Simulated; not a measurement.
# 1T-BiSCl bilayer (AA) in a perpendicular field, part 2 of 4

Aim: how the 1T-BiSCl bilayer (AA) screens a field along its normal, and what the field does to its bands. A positive field points along +c.

Plane-wave DFT, PBE-D3(BJ), built-in PAW (the session's first sound run).

So far. Step 2 (Relaxation): The lattice constant a goes from 4.080 to 4.018 Å.

## Step 3: Single point, field 0

A sawtooth potential applies the field, turning back in the middle of the vacuum. With the dipole correction the typed value is the field outside the slab. The induced dipole is small, so the SCF threshold is tight.

The cell differs from the one that the last finished run ended in (c 48.368 → 27.203 Å).

The input, input.yaml:

```yaml
crystal:
  lattice:
    - [4.0182708759, 0.0, 0.0]
    - [-2.0091354379, 3.4799246578, 0.0]
    - [0.0, 0.0, 27.203142656]
  atoms:
    - { symbol: Cl, position: [0.6666666667, 0.3333333333, 0.3308441276] }
    - { symbol: Bi, position: [0.0, 0.0, 0.3960467504] }
    - { symbol: S, position: [0.3333333333, 0.6666666667, 0.4488588545] }
    - { symbol: Cl, position: [0.6666666667, 0.3333333333, 0.551334982] }
    - { symbol: Bi, position: [0.0, 0.0, 0.6162348624] }
    - { symbol: S, position: [0.3333333333, 0.6666666667, 0.6691558724] }
kpoints:
  mp_grid: { grid: [12, 12, 1] }
  band_path:
    path: [[0, 0, 0], [0.5, 0, 0], [0.33333333, 0.33333333, 0], [0, 0, 0]]
    npoints: 16
hamiltonian:
  xc: pbe
  dispersion: d3bj
scf:
  occupations: { method: fermi_dirac, width: 0.05 }
  convergence: { dr2_threshold: 1.0e-10 }
efield:
  axis: 3
  dipole_correction: true
  ramp_position: 0.97
  ramp_width: 0.06
  amplitude: 0
output:
  dos: { projected: true, e_range: [-6, 5] }
  bader: true
  write_potential: true
  write_density: true
  volumetric_format: npy
  elf: true
```

On the command line:

```
dft run input.yaml --threads 4 --pin off --max-ram 6144MiB --backend cpu --events-out ev --progress --plain --runs-dir out
```

Numbers of over 12 decimals in the logs are rounded to 6 here.

Output:

```text
[...]
Crystal: 6 atoms, lattice volume = 380.389 Å³
Basis set: ecut = 420 eV, 7459 PW (Γ)
Bands: 34, of which v1, the nominal top of the filled ones, is band 28 counted from 1 (27 counted from 0)
Symmetry: 6 space group operations
[...]
k-points: 19 of 144 (time reversal used)
[...]
SCF iter   1: F=—  HF=-28761.522966 eV  |F-HF|=—  |Δ(HF+E_count)|=         —  Δρ=1.05e-3  dr2=1.92e-2  ethr=1.77e-3  p=0.067 e·Å  D=3.18e-2 V/Å  ΔV_dip=-0.87 eV  dr2_dipole=2.92e-3  V_vac-E_F(+/−)=5.41/6.28 eV  ⟨swp⟩=10.7  Hψ=3460  notcnv=0
efield: sawtooth ramp at fractional position 0.9700 (set: `efield.ramp_position`, or a place that a band, a saddle search or an elastic batch's reference lends), width 0.0600; the density the first Hamiltonian is built on has a dipole p = 0.067 e·Å; the dipole correction subtracts the counter field D = 3.18e-2 V/Å, which shifts the + side's vacuum level by -0.87 eV against the − side's; the planar-averaged density in the ramp window peaks in size at 7.7e-6 e/Å³
[...]
SCF iter   2: F=—  HF=-28761.526592 eV  |F-HF|=—  |Δ(HF+E_count)|=   3.63e-3  Δρ=9.56e-4  dr2=1.31e-2  ethr=3.44e-5  p=0.042 e·Å  D=2.00e-2 V/Å  ΔV_dip=-0.54 eV  dr2_dipole=1.44e-3  V_vac-E_F(+/−)=5.50/6.04 eV  ⟨swp⟩=2.5  Hψ=1452  notcnv=0  defer=18
[...]
SCF iter  11: F=-28761.525963 eV  HF=-28761.525963 eV  |F-HF|=3.27e-11  |Δ(HF+E_count)|=  5.53e-10  Δρ=8.81e-8  dr2=5.08e-11  ethr=1.00e-12  p=0.046 e·Å  D=2.19e-2 V/Å  ΔV_dip=-0.60 eV  dr2_dipole=2.19e-13  V_vac-E_F(+/−)=5.51/6.10 eV  ⟨swp⟩=8.5  Hψ=2049  notcnv=0
SCF 1 converged in 11 iterations: F = -28761.525963 eV  dr2 = 5.08e-11
[...]
NSCF: frozen V_eff on 49 k-points
efield: sawtooth ramp at fractional position 0.9700 (kept from the solve that this one continues, or follows in the run), width 0.0600; the density the first Hamiltonian is built on has a dipole p = 0.046 e·Å; the dipole correction subtracts the counter field D = 2.19e-2 V/Å, which shifts the + side's vacuum level by -0.60 eV against the − side's; the planar-averaged density in the ramp window peaks in size at 2.8e-6 e/Å³
[...]
SCF converged after 11 iterations
Free energy (F): -28761.525963 eV
[...]
Internal energy: -28761.525962 eV  (E = F + TS)
E sigma→0 (E₀):  -28761.525963 eV
Entropy (-TS):   -0.000000 eV (-0.000 meV/atom)
Fermi energy:    -0.543814 eV
Dipole field:    D = 0.021904 V/Å  (p = 0.046047 e·Å, saw-weighted, corrected)
Work function:   Φ+ = 5.5058 eV   Φ− = 6.1017 eV
Levels:          The Fermi level and band energies are counted from a zero that moves with the ramp; work functions are not
[...]
--- Band table (eV; the first three rows and the last of 19) ---
  k-point 0: bands = [... 24 lower, -2.3910, -2.3910, -2.0913, -1.5401, 0.1738, 0.4345, 1.6139, 1.6139, ... 2 higher]
  k-point 1: bands = [... 24 lower, -2.5449, -2.4181, -1.8924, -1.4385, 0.4161, 0.7064, 1.5784, 1.7200, ... 2 higher]
  k-point 2: bands = [... 24 lower, -2.5967, -2.4831, -1.7732, -1.4293, 0.8089, 1.1463, 1.6989, 1.9769, ... 2 higher]
  k-point 18: bands = [... 24 lower, -2.9180, -2.5491, -2.1207, -1.6826, 1.9829, 2.4619, 2.5492, 2.9059, ... 2 higher]
--- Bader charges: 6 sites ---
  site symbol  charge [e]  shift [e]
     0     Cl     -0.6006     0.0000
     1     Bi      1.3845     0.0002
     2      S     -0.7766     0.0002
     3     Cl     -0.6048     0.0000
     4     Bi      1.3836     0.0002
     5      S     -0.7861     0.0002
  estimated error of the sums over rays = 3.7e-4 e
```

The job ended after 16 s (4 threads of Intel Xeon Platinum 8488C (Sapphire Rapids), shared host; peak memory 0.93 GiB).

Reading the cycles: dr2 is the Hartree energy of the density residual (eV), the measure of convergence; HF is the Harris–Foulkes estimate of the energy, which meets the free energy F at convergence.

Numbers from this step:

```
dipole along the normal            : 0.04605 e·Å
gap along the path                 : 1.577 eV
smallest direct gap along the path : 1.714 eV
step between the vacuum levels     : -0.5959 eV
ionisation energy, upper face      : 6.365 eV
electron affinity, upper face      : 4.788 eV
ionisation energy, lower face      : 6.961 eV
gap, the smaller of path and mesh  : 1.577 eV
```

Running mean over a fixed 2.7 Å (it still follows the layers) of the planar mean; the ramp of the sawtooth is left out. Electron's electrostatic potential energy less the Fermi level against z:

z (Å), electron's electrostatic potential energy less the Fermi level (eV) and a bar from the least value:
```
      3.5       6.10 ##############################
      4.0       6.10 ##############################
      4.5       6.10 ##############################
      5.0       6.10 ##############################
      5.5       6.10 ##############################
      6.0       6.09 ##############################
      6.5       6.03 ##############################
      7.0       5.69 #############################
      7.5       4.47 ##########################
      8.0       2.72 #######################
      8.5       1.27 ###################
      9.0      -0.71 ###############
      9.5      -3.94 ########
     10.0      -6.28 ###
     10.5      -6.81 #
     11.0      -7.15 #
     11.5      -6.99 #
     12.0      -4.54 ######
     12.5      -1.26 ##############
     13.0       0.80 ##################
     13.5       1.52 ####################
     14.0       1.39 ####################
     14.5       0.69 ##################
     15.0      -1.15 ##############
     15.5      -4.35 #######
     16.0      -6.66 ##
     16.5      -7.15 #
     17.0      -7.46 
     17.5      -7.24 
     18.0      -4.75 ######
     18.5      -1.41 #############
     19.0       0.98 ###################
     19.5       2.93 #######################
     20.0       4.54 ###########################
     20.5       5.29 ############################
     21.0       5.46 #############################
     21.5       5.50 #############################
     22.0       5.50 #############################
     22.5       5.51 #############################
     23.0       5.51 #############################
     23.5       5.51 #############################
     24.0       5.51 #############################
```

The density of states has structure finer than the step of the table below, so its rows give means over 0.25 eV, whole bins alone (the curve runs from -6 to 2.16 eV). Peaks (eV: height): -4.730: 12.3, -3.930: 10.4, -3.490: 10.7, -2.640: 16.6, -2.530: 24.3, -2.030: 16.2, -1.230: 10.9.

Table of density of states by energy, zero at the Fermi level of the run, which the smearing sets inside the gap; means over each step:

```
energy (eV)  density of states (states/eV a cell)
      -5.50                                     0
      -5.25                                  1.65
      -5.00                                  2.69
      -4.75                                  5.40
      -4.50                                  4.30
      -4.25                                  5.03
      -4.00                                  6.71
      -3.75                                  6.67
      -3.50                                  6.91
      -3.25                                  4.37
      -3.00                                  4.09
      -2.75                                  6.22
      -2.50                                  8.70
      -2.25                                  8.20
      -2.00                                  8.10
      -1.75                                  1.81
      -1.50                                  4.86
      -1.25                                  6.07
      -1.00                                  2.88
      -0.75                                 0.341
      -0.50                                     0
      -0.25                                     0
       0.00                                     0
       0.25                                     0
       0.50                                     0
       0.75                                0.0716
       1.00                                 0.325
       1.25                                 0.644
       1.50                                  1.59
       1.75                                  2.97
       2.00                                  4.12
```

Projected DOS per atom over height of the atomic layer and energy from the Fermi level. Layers: Cl Bi S Cl Bi S from below.

Values in states/eV, 22 rows by 6 columns, each cell a mean:
```
0.22 1.28 0.41 0.19 1.27 0.42
0.06 0.44 0.09 0.20 1.21 0.37
0.02 0.18 0.03 0.04 0.31 0.07
0.00 0.02 0.00 0.02 0.13 0.02
0.00 0.00 0.00 0.00 0.00 0.00
0.00 0.00 0.00 0.00 0.00 0.00
0.00 0.00 0.00 0.00 0.00 0.00
0.00 0.00 0.01 0.00 0.00 0.00
0.53 0.41 1.61 0.09 0.04 0.13
0.72 0.42 1.35 0.72 0.50 1.87
0.21 0.08 0.38 0.53 0.31 0.96
2.81 0.37 3.86 0.77 0.13 1.15
1.51 0.10 1.10 2.29 0.38 3.46
1.63 0.21 0.35 1.31 0.17 1.34
1.66 0.43 0.43 1.32 0.21 0.22
2.36 0.94 0.85 1.68 0.47 0.45
1.19 0.72 0.68 2.41 0.89 0.77
0.86 0.66 0.59 1.30 0.71 0.57
0.88 0.89 0.72 0.99 0.68 0.52
0.10 0.13 0.14 0.98 0.85 0.60
0.00 0.01 0.01 0.07 0.07 0.04
0.00 0.00 0.00 0.00 0.00 0.00
```
Columns: height of the atomic layer (Å) from 9 to 18.2 (not evenly spaced); rows upwards: energy from the Fermi level (eV) from -5.96 to 2.14.

Electronic bands along the path, in eV, zero at the Fermi level of the run, which the smearing sets inside the gap:

| point | band 25 | band 26 | band 27 | band 28 | band 29 | band 30 | band 31 | band 32 |
| --- | --- | --- | --- | --- | --- | --- | --- | --- |
| Γ | -1.85 | -1.85 | -1.55 | -1.00 | 0.72 | 0.98 | 2.16 | 2.16 |
| halfway | -2.07 | -2.02 | -1.40 | -1.02 | 1.49 | 1.90 | 2.77 | 2.80 |
| M | -2.20 | -2.15 | -1.91 | -1.51 | 1.63 | 1.98 | 3.12 | 3.31 |
| halfway | -2.36 | -2.08 | -1.58 | -1.29 | 2.29 | 2.58 | 2.90 | 3.28 |
| K | -2.37 | -2.01 | -1.58 | -1.14 | 2.53 | 3.01 | 3.09 | 3.45 |
| halfway | -2.28 | -1.98 | -1.28 | -0.98 | 2.08 | 2.30 | 2.45 | 2.74 |
| Γ | -1.85 | -1.85 | -1.55 | -1.00 | 0.72 | 0.98 | 2.16 | 2.16 |

ELF in the ca plane at fractional y = 0.000, with atoms of Bi within 0.2 Å of it. It is the smooth field of the valence electrons, not physical close to the nuclei.

Ten even steps from '0' (0.00) to '9' (0.76), each cell a mean:
```
00000000000000000000146311442100000013652135
00000000000000000000135544532110000002465454
00000000000000001233223454434431001332245543
00000000000000012577642223457762014775222335
00000000000000014789963112579973016998411147
00000000000000024799973112589983016998510147
00000000000000013689852112478872015886311236
00000000000000001355422344345641003553234434
00000000000000000111124555433210000111355554
00000000000000000000146523542100000003553245
00000000000000000000256332452100000014642325
```
Columns run along c (16.0 Å, from fractional 0.07 to 0.66 of the cell), rows up along a (4.0 Å). Atoms in or near the plane, at fractional coordinates: Bi at (0.40, 0.00), Bi at (0.62, 0.00).

Valence density in the ca plane at fractional y = 0.000, with atoms of Bi within 0.2 Å of it. It is the smooth field of the valence electrons, not physical close to the nuclei.

Ten steps, logarithmic in the rise over the least value, from '0' (0.0 e/Å³) to '9' (7.5 e/Å³), each cell a mean:
```
00000000000000000000136899852100000012479986
00000000000000000000124687632100000012367874
00000000000000000011123454332110000112234543
00000000000000000112222222222211001222222222
00000000000000000123322112233221012232211122
00000000000000000123322111233321112233211122
00000000000000000122222122223221011222212222
00000000000000000011222333322210001122223333
00000000000000000001123566532100000111346654
00000000000000000000135898742100000012478985
00000000000000000000136899852100000012589996
```
Columns run along c (16.0 Å, from fractional 0.07 to 0.66 of the cell), rows up along a (4.0 Å). Atoms in or near the plane, at fractional coordinates: Bi at (0.40, 0.00), Bi at (0.62, 0.00).

Electrostatic potential energy in the ca plane at fractional y = 0.000, with atoms of Bi within 0.2 Å of it. With pseudopotentials it is smooth inside the atoms' cores, unlike the true potential.

Ten even steps from '0' (-76 eV) to '9' (5 eV), each cell a mean:
```
99999999999999999840003799999999986100268999
99999999999999999863136899999999997422589999
99999999999999999987778999999999998777889999
99999999999999999999899999999999999988999999
99999999999999999999999999999999999999999999
99999999999999999999999999999999999999999999
99999999999999999999999999999999999999999999
99999999999999999998888999999999999888899999
99999999999999999875457899999999998645789999
99999999999999999851015899999999986200378999
99999999999999999730003799999999985000168999
```
Columns run along c (16.0 Å, from fractional 0.13 to 0.72 of the cell; values clipped at the 3rd and 97th percentile), rows up along a (4.0 Å). Atoms in or near the plane, at fractional coordinates: Bi at (0.40, 0.00), Bi at (0.62, 0.00).

The gap is 1.58 eV, with the valence edge 6.36 eV and the conduction edge 4.79 eV under the upper vacuum level. Spin-orbit coupling, left out in this run, matters for the bands of elements this heavy.

## Step 4: Atoms held, field 0.05 V/Å

Changes to input.yaml since step 3:

```diff
@@ -28,6 +28,4 @@
   ramp_width: 0.06
-  amplitude: 0
+  amplitude: 0.05
 output:
-  dos: { projected: true, e_range: [-6, 5] }
-  bader: true
   write_potential: true
@@ -35,2 +33 @@
   volumetric_format: npy
-  elf: true
```

Output:

```text
[...]
Crystal: 6 atoms, lattice volume = 380.389 Å³
Basis set: ecut = 420 eV, 7459 PW (Γ)
Bands: 34, of which v1, the nominal top of the filled ones, is band 28 counted from 1 (27 counted from 0)
Symmetry: 6 space group operations
[...]
k-points: 19 of 144 (time reversal used)
[...]
k-point 0: bands = [... 24 lower, -2.4153, -2.4153, -2.0512, -1.5514, 0.2058, 0.4078, 1.6495, 1.6495, ... 2 higher]
  k-point 1: bands = [... 24 lower, -2.5625, -2.4428, -1.8566, -1.4529, 0.4502, 0.6794, 1.6151, 1.7554, ... 2 higher]
  k-point 2: bands = [... 24 lower, -2.6104, -2.5083, -1.7350, -1.4510, 0.8406, 1.1240, 1.7290, 2.0120, ... 2 higher]
  k-point 18: bands = [... 24 lower, -2.9382, -2.5604, -2.0951, -1.7010, 2.0081, 2.4865, 2.5359, 2.8928, ... 2 higher]
[key lines of the parts left out:]
SCF converged after 14 iterations
Free energy (F): -28761.529170 eV
Fermi energy:    -0.538175 eV
Dipole field:    D = 0.039130 V/Å  (p = 0.082258 e·Å, saw-weighted, corrected)
```

It took 9.3 s on 4 threads; peak memory 0.82 GiB; 36 s of CPU time.

The dipole is 0.0823 e·Å, 0.0362 e·Å from its value without field, and the gap 1.630 eV.

## Step 5: Single point, field -0.05 V/Å

Changes to input.yaml since step 4:

```diff
@@ -28,3 +28,3 @@
   ramp_width: 0.06
-  amplitude: 0.05
+  amplitude: -0.05
 output:
```

Output:

```text
[...]
Crystal: 6 atoms, lattice volume = 380.389 Å³
Basis set: ecut = 420 eV, 7459 PW (Γ)
Bands: 34, of which v1, the nominal top of the filled ones, is band 28 counted from 1 (27 counted from 0)
Symmetry: 6 space group operations
[...]
k-points: 19 of 144 (time reversal used)
[...]
k-point 0: bands = [... 24 lower, -2.3667, -2.3667, -2.1323, -1.5281, 0.1409, 0.4619, 1.5776, 1.5776, ... 2 higher]
  k-point 1: bands = [... 24 lower, -2.5270, -2.3933, -1.9290, -1.4230, 0.3815, 0.7336, 1.5413, 1.6838, ... 2 higher]
  k-point 2: bands = [... 24 lower, -2.5815, -2.4576, -1.8118, -1.4073, 0.7756, 1.1697, 1.6670, 1.9409, ... 2 higher]
  k-point 18: bands = [... 24 lower, -2.8957, -2.5353, -2.1488, -1.6621, 1.9553, 2.4344, 2.5646, 2.9052, ... 2 higher]
[key lines of the parts left out:]
SCF converged after 15 iterations
Free energy (F): -28761.524566 eV
Fermi energy:    -0.549722 eV
Dipole field:    D = 0.004668 V/Å  (p = 0.009813 e·Å, saw-weighted, corrected)
```

Wall time 9.6 s (4 threads); peak memory 0.83 GiB; 37 s of CPU time.

The dipole is 0.00981 e·Å, -0.0362 e·Å from its value without field, and the gap 1.523 eV.

## Step 6: Atoms held, field 0.1 V/Å

Changes to input.yaml since step 5:

```diff
@@ -28,3 +28,3 @@
   ramp_width: 0.06
-  amplitude: -0.05
+  amplitude: 0.1
 output:
```

Output:

```text
[...]
Crystal: 6 atoms, lattice volume = 380.389 Å³
Basis set: ecut = 420 eV, 7459 PW (Γ)
Bands: 34, of which v1, the nominal top of the filled ones, is band 28 counted from 1 (27 counted from 0)
Symmetry: 6 space group operations
[...]
k-points: 19 of 144 (time reversal used)
[...]
k-point 0: bands = [... 24 lower, -2.4394, -2.4394, -2.0122, -1.5617, 0.2358, 0.3831, 1.6837, 1.6837, ... 2 higher]
  k-point 1: bands = [... 24 lower, -2.5792, -2.4670, -1.8222, -1.4658, 0.4830, 0.6533, 1.6510, 1.7894, ... 2 higher]
  k-point 2: bands = [... 24 lower, -2.6223, -2.5323, -1.6977, -1.4718, 0.8696, 1.1039, 1.7560, 2.0455, ... 2 higher]
  k-point 18: bands = [... 24 lower, -2.9557, -2.5686, -2.0729, -1.7162, 2.0303, 2.5070, 2.5252, 2.8834, ... 2 higher]
[key lines of the parts left out:]
SCF converged after 13 iterations
Free energy (F): -28761.534188 eV
Fermi energy:    -0.533396 eV
Dipole field:    D = 0.056343 V/Å  (p = 0.118442 e·Å, saw-weighted, corrected)
```

It took 9 s on 4 threads; peak memory 0.83 GiB; 35 s of CPU time.

The dipole is 0.118 e·Å, 0.0724 e·Å from its value without field, and the gap 1.679 eV.

## Step 7: Single point, field 0.2 V/Å

Changes to input.yaml since step 6:

```diff
@@ -28,3 +28,3 @@
   ramp_width: 0.06
-  amplitude: 0.1
+  amplitude: 0.2
 output:
```

Output:

```text
[...]
Crystal: 6 atoms, lattice volume = 380.389 Å³
Basis set: ecut = 420 eV, 7459 PW (Γ)
Bands: 34, of which v1, the nominal top of the filled ones, is band 28 counted from 1 (27 counted from 0)
Symmetry: 6 space group operations
[...]
k-points: 19 of 144 (time reversal used)
[...]
k-point 0: bands = [... 24 lower, -2.4779, -2.4779, -1.9400, -1.5769, 0.2691, 0.3594, 1.7380, 1.7380, ... 2 higher]
  k-point 1: bands = [... 24 lower, -2.5677, -2.5044, -1.7614, -1.4832, 0.5328, 0.6161, 1.7129, 1.7973, ... 2 higher]
  k-point 2: bands = [... 24 lower, -2.6385, -2.5670, -1.6319, -1.5050, 0.9099, 1.0801, 1.7942, 2.0342, ... 2 higher]
  k-point 18: bands = [... 24 lower, -2.9799, -2.5727, -2.0433, -1.7327, 2.0632, 2.5145, 2.5321, 2.8796, ... 2 higher]
[key lines of the parts left out:]
SCF converged after 14 iterations
Free energy (F): -28761.549649 eV
Fermi energy:    -0.532293 eV
Dipole field:    D = 0.090736 V/Å  (p = 0.190743 e·Å, saw-weighted, corrected)
```

Elapsed: 9.4 s, on 4 threads; peak memory 0.83 GiB.

The dipole is 0.191 e·Å, 0.145 e·Å from its value without field, and the gap 1.737 eV.

[end of part 2 of 4]

[Logs are printed without paths, hosts, clocks, repeated set-up lines and the standing remarks that a program may print on its own settings, such as how far it seeks lower states.]

[Hosts, paths, dates, database ids (printed as entryN), source tags and the programs' standing remarks are cut or masked in the printed files.]

[Maps of the electrostatic potential energy from the program leave out the sawtooth potential of an applied field or a dipole correction, so their vacuum need not be flat; planar profiles and work functions include it.]
